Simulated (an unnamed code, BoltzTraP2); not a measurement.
## Band extrema and thermoelectric coefficients of Sr2TeSe (invented, alpha-NaFeO2 type)

Aim: where do the bands of Sr2TeSe (invented, alpha-NaFeO2 type) have their extrema, how heavy are electrons and holes, and what Seebeck coefficient follows?

Method: DFT PBE, scalar-relativistic, plane waves, PAW, in the unnamed code.

This is a report of a sequence of runs, with most program output left out.

## Step 1: The starting structure

The structure is trigonal, space group R-3m (No. 166). Conventional cell: a = 4.632 Å, b = 4.632 Å, c = 22.690 Å, α = 90.00°, β = 90.00°, γ = 120.00°. Nearest to Se lie 6 Sr at 3.27 to 3.28 Å. Nearest to Te lie 6 Sr at 3.27 to 3.28 Å. Sr has 3 Te at 3.27 to 3.28 Å and 3 Se at 3.27 to 3.28 Å nearest. Farther neighbours and most contacts between anions are not listed.

## Step 2: A first look on a coarse mesh

A coarse mesh with broad smearing shows cheaply whether there is a gap and how far the cell is from rest. The later settings follow from it.

input.yaml

```yaml
crystal:
  lattice:
    - [2.315775, 1.337013, 7.563289]
    - [-2.315775, 1.337013, 7.563289]
    - [0.0, -2.674026, 7.563289]
  atoms:
    - { symbol: Se, position: [1.0, 0.0, 0.0] }
    - { symbol: Te, position: [0.5, 0.5, 0.5] }
    - { symbol: Sr, position: [0.25, 0.25, 0.25] }
    - { symbol: Sr, position: [0.75, 0.75, 0.75] }
kpoints:
  mp_grid: { grid: [6, 6, 6] }
hamiltonian:
  xc: pbe
scf:
  occupations: { method: gaussian, width: 0.1 }
output:
  forces: true
  stress: true
  eigenvalues: true
```

On the command line:

```
dft run input.yaml --threads 2 --pin off --max-ram 5120MiB --backend cpu --events-out ev --progress --plain --runs-dir out
```

Elapsed: 1.4 s, on 2 threads of AMD EPYC 9R45, shared host; peak memory 0.52 GiB.

This step gave:

* free energy: -19544.9667 eV
* pressure: -0.4150 GPa
* energy per atom: -4886.2417 eV
* volume per atom: 35.13 Å³
* VBM k: 0, 0, 0
* CBM k: 0, -0.5, -0.5
* gap on the ground-state mesh: 1.999 eV
* direct gap on the ground-state mesh: 2.629 eV

Force by atom:

```
atom  x (eV/Å)  y (eV/Å)  z (eV/Å)   size
 Se1     0.000     0.000     0.000  0.000
 Te2     0.000     0.000     0.000  0.000
 Sr3     0.000     0.000     0.798  0.798
 Sr4     0.000     0.000    -0.798  0.798
```

The cell starts near rest (-0.4 GPa), and the mesh shows a gap of 2.00 eV.

## Step 3: Rough relaxation

The start is far from rest, so a rough relaxation on the coarse mesh comes first.

Edit input.yaml of step 2 so:

```diff
@@ -20 +20,6 @@
   eigenvalues: true
+relax:
+  adjacent_minimum: "off"
+  f_tol: 0.05
+  max_steps: 80
+  cell: { stress_tol: 0.5 }
```

The job ended after 6.7 s (2 threads; peak memory 0.55 GiB).

The steps of the relaxation:

```
step  energy less that of the first step (eV)  largest force component (eV/Å)  pressure (GPa)  volume (Å³)
   1                                   0.0000                          0.7976           -0.42       140.51
   2                                  -0.0462                          0.5853           -0.36       139.09
   3                                  -0.0945                          0.0040           -0.29       138.84
  4*                                  -0.0944                          0.0043           -0.29       138.84
```

Relaxation steps marked * repeat the geometry before them on a plane-wave basis chosen anew for their cell, so energy and pressure can jump there.

Forces are held to the 12 operations that the run works with; a distortion that breaks them can't arise in this run.

```
conventional cell, symmetrised  before   after  change
                         a (Å)   4.632   4.615  -0.4 %
                         b (Å)   4.632   4.615  -0.4 %
                         c (Å)  22.690  22.578  -0.5 %
              volume (Å³/atom)   35.13   34.71  -1.2 %
```

The atoms that moved most (Å, as changes of fractional coordinates times the final cell):

```
atom     dx     dy      dz  length
 Sr3  0.000  0.000   0.113   0.113
 Sr4  0.000  0.000  -0.113   0.113
```

Final coordinates:

```xyz
4
Lattice="2.3077 1.3323 7.5261 -2.3077 1.3323 7.5261 0.0000 -2.6647 7.5261" Properties=species:S:1:pos:R:3 pbc="T T T"
Se    2.3077    1.3323    7.5261
Te    0.0000    0.0000   11.2892
Sr    0.0000    0.0000    5.7578
Sr    0.0000    0.0000   16.8206
```

This step gave:

```yaml
free_energy: -19545.0611 eV
pressure: -0.2872 GPa
energy_per_atom: -4886.2653 eV
volume_per_atom: 34.71 Å³
gap_on_the_ground_state_mesh: 1.855 eV
direct_gap_on_the_ground_state_mesh: 2.475 eV
```

The relaxation ends with a largest force component of 0.0043 eV/Å and a pressure of -0.29 GPa.

## Step 4: Relaxing the structure

Gaps and masses hang on the geometry, which is therefore relaxed at this level first.

input.yaml

```yaml
crystal:
  lattice:
    - [2.3076574036, 1.3323266232, 7.5261271502]
    - [-2.3076574036, 1.3323266232, 7.5261271502]
    - [0.0, -2.6646532463, 7.5261271502]
  atoms:
    - { symbol: Se, position: [1.0, 0.0, 0.0] }
    - { symbol: Te, position: [0.5, 0.5, 0.5] }
    - { symbol: Sr, position: [0.2550148627, 0.2550148627, 0.2550148627] }
    - { symbol: Sr, position: [0.7449851373, 0.7449851373, 0.7449851373] }
kpoints:
  mp_grid: { grid: [9, 9, 9] }
hamiltonian:
  xc: pbe
scf:
  occupations: { method: gaussian, width: 0.02 }
output:
  forces: true
  stress: true
  eigenvalues: true
relax:
  adjacent_minimum: "off"
  f_tol: 0.005
  max_steps: 80
  cell: { stress_tol: 0.05 }
```

It took 15 s on 2 threads; peak memory 0.68 GiB.

The steps of the relaxation:

```
step  energy less that of the first step (eV)  largest force component (eV/Å)  pressure (GPa)  volume (Å³)
   1                                   0.0000                          0.0038           -0.29       138.84
   2                                  -0.0014                          0.0114            0.04       137.56
   3                                  -0.0014                          0.0093            0.00       137.69
   4                                  -0.0014                          0.0005            0.00       137.73
  5*                                  -0.0014                          0.0004            0.00       137.73
```

Relaxation steps marked * repeat the geometry before them on a plane-wave basis chosen anew for their cell, so energy and pressure can jump there.

Forces are held to the 12 operations that the run works with; a distortion that breaks them can't arise in this run.

```
conventional cell, symmetrised  before   after  change
                         a (Å)   4.615   4.594  -0.5 %
                         b (Å)   4.615   4.594  -0.5 %
                         c (Å)  22.578  22.605  +0.1 %
              volume (Å³/atom)   34.71   34.43  -0.8 %
```

Final coordinates:

```xyz
4
Lattice="2.2970 1.3262 7.5351 -2.2970 1.3262 7.5351 0.0000 -2.6524 7.5351" Properties=species:S:1:pos:R:3 pbc="T T T"
Se    2.2970    1.3262    7.5351
Te    0.0000    0.0000   11.3027
Sr    0.0000    0.0000    5.7645
Sr    0.0000    0.0000   16.8409
```

This step gave:

```yaml
free_energy: -19545.0632 eV
pressure: -0.002989 GPa
energy_per_atom: -4886.2658 eV
volume_per_atom: 34.43 Å³
cbm_k: 0.1111, -0.4444, -0.4444
gap_on_the_ground_state_mesh: 1.858 eV
direct_gap_on_the_ground_state_mesh: 2.473 eV
```

The relaxation ends with a largest force component of 4.5e-4 eV/Å and a pressure of 0.00 GPa.

## Step 5: Tight relaxation

The runs that follow take small differences, which need a base closer to rest than an ordinary relaxation gives.

input.yaml

```yaml
crystal:
  lattice:
    - [2.2970300085, 1.3261908938, 7.5351103158]
    - [-2.2970300085, 1.3261908938, 7.5351103158]
    - [0.0, -2.6523817875, 7.5351103158]
  atoms:
    - { symbol: Se, position: [1.0, 0.0, 0.0] }
    - { symbol: Te, position: [0.5, 0.5, 0.5] }
    - { symbol: Sr, position: [0.2550048607, 0.2550048607, 0.2550048607] }
    - { symbol: Sr, position: [0.7449951393, 0.7449951393, 0.7449951393] }
kpoints:
  mp_grid: { grid: [9, 9, 9] }
hamiltonian:
  xc: pbe
scf:
  occupations: { method: fixed }
output:
  forces: true
  stress: true
  eigenvalues: true
relax:
  adjacent_minimum: "off"
  f_tol: 0.001
  max_steps: 60
  cell: { stress_tol: 0.01 }
```

The job ended after 6.9 s (2 threads; peak memory 0.66 GiB).

Little changed from the start: no atom moved by 0.005 Å and no cell edge by 0.1 %.

Numbers from this step:

* pressure: -0.002988 GPa

## Step 6: Bands over the whole zone

Transport needs the bands over the whole zone. They are solved at fixed density on 18×18×18 points, with empty bands.

input.yaml, the sections that differ from step 5:

```yaml
kpoints:
  mp_grid: { grid: [9, 9, 9] }
  band_path:
    path:
      - [[0.0, 0.0, 0.0], [0.5, 0.5, 0.5], [0.81268231, 0.18731769, 0.5]]
      - [[0.5, -0.18731769, 0.18731769], [0.5, 0.0, 0.0], [0.0, 0.0, 0.0], [0.34365885, -0.34365885, 0.0]]
      - [[0.65634115, 0.0, 0.34365885], [0.5, 0.0, 0.5], [0.0, 0.0, 0.0]]
    npoints: 8
scf:
  occupations: { method: gaussian, width: 0.01 }
  n_extra_bands: 10
output:
  eigenvalues: true
  boltztrap: { nscf_kmesh: [18, 18, 18] }
checkpoint:
  read: start.run
  write: ck
  compress: false
  write_wavefunctions: false
  write_every: 100000
# crystal, hamiltonian: as in step 5
# relax: removed
```

The job ended after 17 s (2 threads; peak memory 1.4 GiB; 33 s of CPU time).

Electronic bands along the path, in eV, zero at the Fermi level of the run; v1 is the highest filled band, c1 the lowest empty one:

```
     point     v4     v3     v2     v1    c1    c2    c3    c4
         Γ  -2.28  -1.13  -0.93  -0.93  1.57  2.54  2.55  2.55
   halfway  -2.21  -1.76  -1.09  -1.09  2.11  2.58  2.76  2.76
         T  -2.11  -2.11  -1.27  -1.27  2.33  2.50  3.18  3.18
   halfway  -2.27  -1.84  -1.83  -1.60  1.95  2.16  3.19  3.76
        H2  -2.61  -2.38  -2.13  -2.02  2.48  2.72  3.86  3.98
jump to H0  -2.61  -2.38  -2.13  -2.02  2.48  2.72  3.86  3.98
   halfway  -2.44  -2.44  -2.17  -1.99  2.62  3.00  3.56  3.73
         L  -2.45  -2.27  -2.22  -1.62  2.00  2.27  4.29  4.54
   halfway  -2.29  -2.27  -1.64  -1.34  2.09  2.70  3.15  3.57
         Γ  -2.28  -1.13  -0.93  -0.93  1.57  2.54  2.55  2.55
   halfway  -2.37  -2.36  -1.82  -1.59  2.74  2.83  3.16  3.32
        S0  -2.63  -2.38  -2.17  -2.03  2.48  3.13  3.31  4.21
jump to S2  -2.63  -2.38  -2.17  -2.03  2.48  3.13  3.31  4.21
   halfway  -2.50  -2.15  -1.99  -1.85  1.41  3.11  3.95  3.99
         F  -2.32  -2.18  -1.74  -1.55  0.90  3.02  3.44  4.18
   halfway  -2.25  -2.21  -1.72  -1.43  2.04  2.50  3.31  3.33
         Γ  -2.28  -1.13  -0.93  -0.93  1.57  2.54  2.55  2.55
```

On this path the gap is indirect, 1.83 eV, with the valence top at Γ and the conduction bottom at F. The least direct gap is 2.45 eV.

## Step 7: Curvature at the band edges

The curvature is taken from levels at small steps around each extremum, in 13 directions and at two step lengths.

input.yaml, the sections that differ from step 6:

```yaml
kpoints:
  mp_grid: { grid: [9, 9, 9] }
output:
  eigenvalues: true
  eigenstates:
    kpoints:
      - [0.0, -0.5, -0.5]
      - [0.002924669, -0.502924669, -0.5]
      - [0.001688559, -0.498311441, -0.503377117]
      - [0.009594, -0.490406, -0.490406]
      - [0.003262045, -0.500874062, -0.502387983]
      - [0.000874062, -0.503262045, -0.497612017]
      - [0.008852036, -0.495284071, -0.493216017]
      - [-0.004715929, -0.508852036, -0.506783983]
      [... 151 more points cut here ...]
# crystal, hamiltonian, scf, checkpoint: as in step 6
```

It took 6.8 s on 2 threads; peak memory 0.7 GiB.

Numbers from this step:

```yaml
gap: 1.825 eV
least_direct_gap_at_the_extrema: 2.450 eV
```

Principal masses from central differences at 0.008 and 0.03 1/Å; none where several bands meet, where no mass tensor could be fitted or where the gap at the point is too small for a parabola. Band extrema:

```
      band  point  k1    k2    k3  valleys in the zone  degeneracy  E - E_VBM (eV)  direct gap there (eV)  m1 (m_e)  m2 (m_e)  m3 (m_e)  DOS mass of one valley (m_e)  conductivity mass (m_e)  non-parabolicity (1/eV)
conduction      F   0  -0.5  -0.5                    3           1           1.825                   2.45     0.273     0.283       1.3                         0.465                    0.376                        -
conduction      Γ   0     0     0                    1           1           2.501                  2.501     0.193      0.22      0.22                         0.211                     0.21                        -
   valence      Γ   0     0     0                    1           2               0                  2.501         -         -         -                             -                        -                        -
```

Cartesian directions of the cell. Directional masses, by row:

```
      band  point  branch from the edge  offset from the edge (eV)  m along 100 (m_e)  m along 010 (m_e)  m along 001 (m_e)  m along 110 (m_e)  m along 101 (m_e)  m along 011 (m_e)  m along 111 (m_e)
conduction      F                     1                          0              0.457              0.315              0.383              0.548               0.79              0.446               1.12
conduction      Γ                     1                          0               0.22               0.22              0.193               0.22              0.206              0.206               0.21
   valence      Γ                     1                          0              0.889              0.888              0.842              0.889              0.897              0.689               1.07
   valence      Γ                     2                          0               0.19               0.19              0.842               0.19              0.307              0.342              0.244
```

Band alignment, in eV, zero at the valence-band maximum:

```
              energy (eV)
conduction F         1.82
conduction Γ         2.50
   valence Γ         0.00
   valence Γ         0.00
```

The refined gap is 1.825 eV, 34 meV under the value on the ground-state mesh, which misses an extremum. Spin–orbit coupling is left out, and with these heavy atoms it can move the edges and change the masses.

(Continued in part 2 of 3.)

[Launcher and loader lines and one remark on files are left out of these logs.]

[Logs are printed without paths, hosts, clocks, repeated set-up lines and the standing remarks that a program may print on its own settings, such as how far it seeks lower states.]

[Hosts, paths, dates, database ids (printed as entryN), source tags and the programs' standing remarks are cut or masked in the printed files.]
